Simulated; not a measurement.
# In2O (model cell, started as cuprite), mode at q = (0, 0, -0.5) of 208.7i cm⁻¹, pattern of space group no. 64: energy from the parent against largest atomic shift, fitted and tested on a withheld row

System: In2O (model cell, started as cuprite), mode at q = (0, 0, -0.5) of 208.7i cm⁻¹, pattern of space group no. 64, 4 O and 8 In in the cell. Cell as run: a = 5.024, b = 5.024, c = 10.048 Å, angles 90.0, 90.0, 90.0°, 12 atoms. From the study “What In2O (model cell, started as cuprite) distorts into”.

Method: DFT PBEsol, scalar-relativistic, plane waves, PAW. Settings shared by all rows: cutoff 420 eV, Methfessel-Paxton occupations, smearing width 0.2 eV. Each path keeps the symmetry of its pattern, so a lower phase may lie along a pattern not tried. An optical mode within 15 cm⁻¹ of zero is at the mercy of small errors in the force constants, and even its sign is uncertain. A phonon run warned that its eigensolver left some bands unconverged in a pass. The starting cell was built on a prototype and not taken from a measurement, so the phase need not exist.

The table, with one value held back:

```tsv
largest atomic shift (Å)	energy from the parent (meV/atom)
0	0.00
0.04	-0.67
0.08	?
0.14	-6.13
0.22	-8.60
0.32	2.97
0.45	66.91
```

**Question.** What energy from the parent should the row at largest atomic shift = 0.08 Å hold? Fit a suitable law to the other rows.

**Law.** Measured from the parent, where it is zero, the energy is expanded in even powers of the amplitude, as for a mode whose two signs are alike. In symbols, E = c2 u² + c4 u⁴ + c6 u⁶, with energy from the parent in meV/atom.

**Fit.** Least squares on 5 rows gives c2 = -395.598, c4 = 4726.32 and c6 = -5635.1.

```tsv
largest atomic shift (Å)	computed	fit	computed − fit
0.04	-0.67	-0.621	-0.049
0.14	-6.13	-5.980	-0.150
0.22	-8.60	-8.714	0.114
0.32	2.97	2.999	-0.029
0.45	66.91	66.908	0.002
```

The quadratic term is negative, so the parent is unstable along this mode; the fit's minimum lies at u = 0.213 Å, 8.75 meV/atom down.

**Prediction.** At largest atomic shift = 0.08 Å the law predicts -2.340 meV/atom. The computed value is -2.50 meV/atom, 0.160 below the prediction. The row lies between fitted rows, so this is an interpolation. The miss is 1.8 times the rms residual of the fit, 0.088.

Measured cost of this study's runs, whether or not they are used above (PBEsol, In2O, cutoff 420 eV), all on 8 threads of Intel Xeon Platinum 8488C (Sapphire Rapids), shared host:

| run | atoms | k-mesh | q-mesh | runs | wall time |
| --- | --- | --- | --- | --- | --- |
| SCF | 6 | 4×4×4 | – | 1 | 1.6 s |
| cell relaxation | 6 | 8×8×8 | – | 3 | 2.5 to 11 s each |
| DFPT phonons | 6 | 8×8×8 | – | 1 | 28 s |
| DFPT phonons | 6 | 8×8×8 | 2×2×2 | 1 | 2.2 min |
| SCF | 12 | 8×8×4 | – | 24 | 4.1 to 40 s each |
| cell relaxation | 12 | 8×8×4 | – | 2 | 2.1 min each |

[Logs are printed without paths, hosts, clocks, repeated set-up lines and the standing remarks that a program may print on its own settings, such as how far it seeks lower states.]

[Hosts, paths, dates, database ids (printed as entryN), source tags and the programs' standing remarks are cut or masked in the printed files.]
